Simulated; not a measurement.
# Decay into the vacuum of the empty states of missing-row Ag(100)-(3×1), and the tunnelling current per ångström

## Problem

A tunnelling microscope images the empty states of a silver surface, Ag(100) with a missing-row structure of period (3×1), at a sample bias of +1 V. Clean Ag(100) ordinarily keeps its plain square termination, so this is a model surface. Its atomic positions were relaxed with the PBEsol functional; the electronic states are then computed with the LDA. The change of current with height sets the gain of the feedback loop and turns a contrast in current into a contrast in height.

| quantity | symbol | value | unit | origin |
| --- | --- | --- | --- | --- |
| work function of the upper face | $\phi$ | 4.520 | eV | computed [1] |
| sample bias: states between the Fermi level and eV count | $V$ | 1 | V | chosen condition |
| middle of the range of heights, 3 to 5 Å over the top atoms, in which the decay is read | $z$ | 4 | Å | chosen condition |
| computed decay constant: half the slope of ln(density) between 3 and 5 Å | $\kappa_{ref}$ | 1.044 | 1/Å | computed [1] |

[1] Computed: unnamed code, plane-wave DFT, LDA, built-in PAW; Tersoff-Hamann images.

Constants: $\hbar^2/2m_0$ = 3.81 eV Å².

Energies are counted from the Fermi level of the sample, heights from the top atoms.

**(a)** Which energy within the bias window does the tip see on average?

**(b)** How fast does the density of these states decay, first for zero parallel momentum, then with all parallel momenta included?

**(c)** By what factor does the current fall when the tip withdraws by one ångström, and what distance costs a decade?

**(d)** Does the computed density decay as it should in a flat vacuum potential, and what barrier height would an observer infer from it?

## The window seen from the vacuum

Take the potential outside the surface as flat, at the vacuum level. A state of energy $E$ and parallel wavevector $k$ then decays as $e^{-qz}$, and the Schrödinger equation gives

$$q=\sqrt{\kappa^2+k^2},\qquad \frac{\hbar^2\kappa^2}{2m_0}=\phi-E .$$

In the Tersoff-Hamann approximation, which assumes an s-like tip, the current follows the density of the sample's states in the bias window at the centre of the tip. At the Fermi level, with $k=0$,

$$\kappa_F=\frac{\sqrt{2m_0\phi}}{\hbar}=\sqrt{\frac{4.520\ \text{eV}}{3.81\ \text{eV Å}^2}}=1.089\ \text{Å}^{-1}.$$

States higher in the window meet a lower barrier and reach farther. Since $d\kappa/dE=-1/[2(\hbar^2/2m_0)\kappa]$, the density $e^{-2\kappa z}$ grows with energy as $e^{E/E_0}$, if the slope is held at its Fermi-level value:

$$E_0=\frac{\hbar^2}{2m_0}\frac{\kappa_F}{z}=\frac{3.81\times1.089}{4}\ \text{eV}=1.037\ \text{eV}.$$

For a density of states that is flat across the window, the mean energy under this weight is

$$\langle E\rangle=eV-E_0+\frac{eV}{e^{eV/E_0}-1}.$$

The exponent is $1.000/1.037=0.9643$ and its exponential 2.623, so

$$\langle E\rangle=\left(1.000-1.037+\frac{1.000}{1.623}\right)\text{eV}=0.579\ \text{eV}.$$

For a very large $E_0$ the formula gives the middle of the window, $eV/2$. Here the weighting moves the mean only a little above it.

## Decay with and without parallel momentum

The logarithmic slope of the whole window is close to that of a state at the mean energy. For zero parallel momentum,

$$\kappa=\sqrt{\frac{\phi-\langle E\rangle}{\hbar^2/2m_0}}=\sqrt{\frac{4.520-0.579}{3.81}}\ \text{Å}^{-1}=1.017\ \text{Å}^{-1}.$$

Now let all parallel momenta enter with equal weight at $z=0$. For $k$ small against $\kappa$, $q\approx\kappa+k^2/2\kappa$, and the sum becomes a Gaussian integral:

$$\int\frac{d^2k}{(2\pi)^2}\,e^{-2qz}\approx\frac{\kappa}{4\pi z}\,e^{-2\kappa z}.$$

The factor $1/z$ adds $1/z$ to the logarithmic slope $2\kappa$, hence

$$\kappa_{app}=\kappa+\frac{1}{2z}=\left(1.017+\frac{1}{2\times4}\right)\text{Å}^{-1}=1.142\ \text{Å}^{-1}.$$

Without the expansion, the substitution $k\,dk=q\,dq$ gives a further factor $1+1/(2\kappa z)$. It would raise the result by only about 0.01 Å⁻¹.

## Current against height

For a withdrawal of one ångström the current falls by

$$f=e^{2\kappa_{app}\cdot1\,\text{Å}}=e^{2\times1.142}=9.82,$$

and a decade takes

$$d_{10}=\frac{\ln10}{2\kappa_{app}}=\frac{\ln10}{2\times1.142}\ \text{Å}=1.01\ \text{Å}.$$

## The computed density and its curvature

The density-functional calculation gives the density of the window, averaged over planes parallel to the surface:

Computed planar mean of the density of the window (computed: unnamed code, plane-wave DFT, LDA, built-in PAW; Tersoff-Hamann images):

| height over the top atom (Å) | density (e/Å³) |
| --- | --- |
| 3.000 | 4.300×10⁻⁴ |
| 3.500 | 1.553×10⁻⁴ |
| 4.000 | 5.492×10⁻⁵ |
| 4.500 | 1.917×10⁻⁵ |
| 5.000 | 6.642×10⁻⁶ |

Half the slope of the logarithm of this density between 3 and 5 Å is the computed decay constant, $\kappa_{ref}=1.044$ Å⁻¹. The two end points of the table alone reproduce it to about 0.1 %. Read as a barrier height, it means

$$\phi_{app}=\frac{\hbar^2\kappa_{ref}^2}{2m_0}=3.81\times1.044^2\ \text{eV}=4.15\ \text{eV}.$$

An observer who took this for the work function would be 0.37 eV too low. The value belongs to the computed slope $\kappa_{ref}$, also where it stands below $\kappa_{app}$ in the summary of steps. The model's own slope is steeper than $\kappa_F$ and would mean a barrier above the work function.

The decay is not uniform. From 3 to 4 Å the density falls by a factor $4.300\times10^{-4}/5.492\times10^{-5}\approx7.8$, and from 4 to 5 Å by $5.492\times10^{-5}/6.642\times10^{-6}\approx8.3$. It steepens with height, which a flat potential forbids. There the planar mean is a sum of decaying exponentials with positive weights; the slower ones gain share with height, so the decay can only become gentler. The potential in the calculation is therefore not flat in this range, and the natural reading is that it still rises towards the vacuum level. There is a reservation: the program warned that the exchange-correlation potential of this run is rough where the electron density is thin, as it is out here. How much of the change from 7.8 to 8.3 is due to that roughness, the table cannot tell.

| step | symbol | value | unit |
| --- | --- | --- | --- |
| decay constant at the Fermi level | $\kappa_F$ | 1.089 | 1/Å |
| energy scale of the weighting | $E_0$ | 1.037 | eV |
| mean energy of the states seen | $\langle E\rangle$ | 0.579 | eV |
| decay constant at that energy, zero parallel momentum | $\kappa$ | 1.017 | 1/Å |
| with the sum over parallel momenta | $\kappa_{app}$ | 1.142 | 1/Å |
| fall of the current for one ångström | $f$ | 9.82 | – |
| distance for one decade | $d_{10}$ | 1.01 | Å |
| apparent barrier height that this slope means | $\phi_{app}$ | 4.15 | eV |

| quantity | this estimate | held against | unit | estimate less reference |
| --- | --- | --- | --- | --- |
| decay constant, zero parallel momentum | 1.017 | 1.044 (a) | 1/Å | −0.027 (−2.6 %) |
| decay constant with the sum over parallel momenta | 1.142 | 1.044 (a) | 1/Å | +0.098 (+9.4 %) |
| fall of the current for one ångström | 9.82 | 8.07 (a) | – | +1.75 (+22 %) |

(a) Full calculation, as in [1].

## Why the full estimate decays too fast

The estimate with all parallel momenta lies 9.4 % above the computed decay constant, and its current factor is 22 % too large. The steepening just shown suggests one cause: the tail of the exchange-correlation potential, which lies below the vacuum level and so lowers the local decay constant. But this tail is also the part of the potential that the program's warning concerns, so the computed decay supports the explanation without proving it.

Its size can be argued. From $d\kappa/dE$, one electronvolt of barrier is worth about 0.13 Å⁻¹, so the miss calls for a potential roughly 0.8 eV below the vacuum level. At electron densities of some $10^{-5}$ e/Å³, the order expected near 4 Å, the exchange-correlation potential of the LDA is roughly 0.5 to 1 eV deep. The tail is thus large enough to matter, but it is probably not the only cause. It acts on the filled states just below the Fermi level as well, and there the full calculation leaves the same estimate too fast by less than half as much. If the potential slows both kinds of states alike, the rest must lie in the weights, which were assumed equal here: compared with the filled states, the empty ones would then favour slow decay, that is, small parallel momentum or energies high in the window.

The origin of $z$ is a smaller uncertainty. It should be the plane where all parallel momenta weigh alike, which is known only to about an ångström. Such a shift moves $1/2z$ by about 0.03 Å⁻¹, in either direction.

The estimate for zero parallel momentum comes within 2.6 %, but probably by cancellation: it omits both the momenta, which speed the decay, and the potential tail, which slows it. Its closeness is therefore no proof that states at the centre of the surface zone alone carry the current. An extra weight of such states would slow the decay, but it cannot make the decay steepen with height.

## What holds for a real microscope

Within the Tersoff-Hamann picture, the computed density of the empty states decays with a constant of about 1.04 Å⁻¹, and the current changes by a factor of about 8 per ångström. Both figures rest on the potential that the program called rough in thin density, and the error this brings is not known here. The simple model gives nearly 10, good enough for the rule of one decade per ångström but not for a barrier height.

The work function enters the estimate and the computed density alike, so it does not explain their difference, though it matters for a real surface. An error of 0.2 eV, plausible for the LDA on a metal, shifts the decay constant by about 0.03 Å⁻¹ and the current factor by about 5 %.

Both calculations also leave out the field in the gap. With the sample positive and a tip of equal work function, the vacuum level climbs by $eV$ from sample to tip, which raises the mean barrier by about half an electronvolt. This alone would make the measured current fall faster, by roughly a further tenth per ångström.

## The next calculation

The first step is to check how smooth the slab's potential is between 3 and 5 Å; otherwise a new estimate would share any fault of the computed density and could agree with it for that reason alone. The next is to replace the flat vacuum by the plane average of this potential and to integrate the decay of each state through it, keeping the sum over parallel momenta. A smooth tail below the vacuum level should lower the estimated decay constant and the current factor, and should make the decay steepen with height where it outweighs the waning $1/2z$.

Wall times in the study that this comes from, which may hold more runs than are used here (Ag, 11 atoms, cutoff 420 eV), all on 4 threads of Intel Xeon Platinum 8559C (Emerald Rapids), shared host:

| run | level | k-mesh | wall time |
| --- | --- | --- | --- |
| relaxation of atoms | PBEsol | 4×10×1 | 87 s |
| SCF | LDA | 8×20×1 | 97 s |
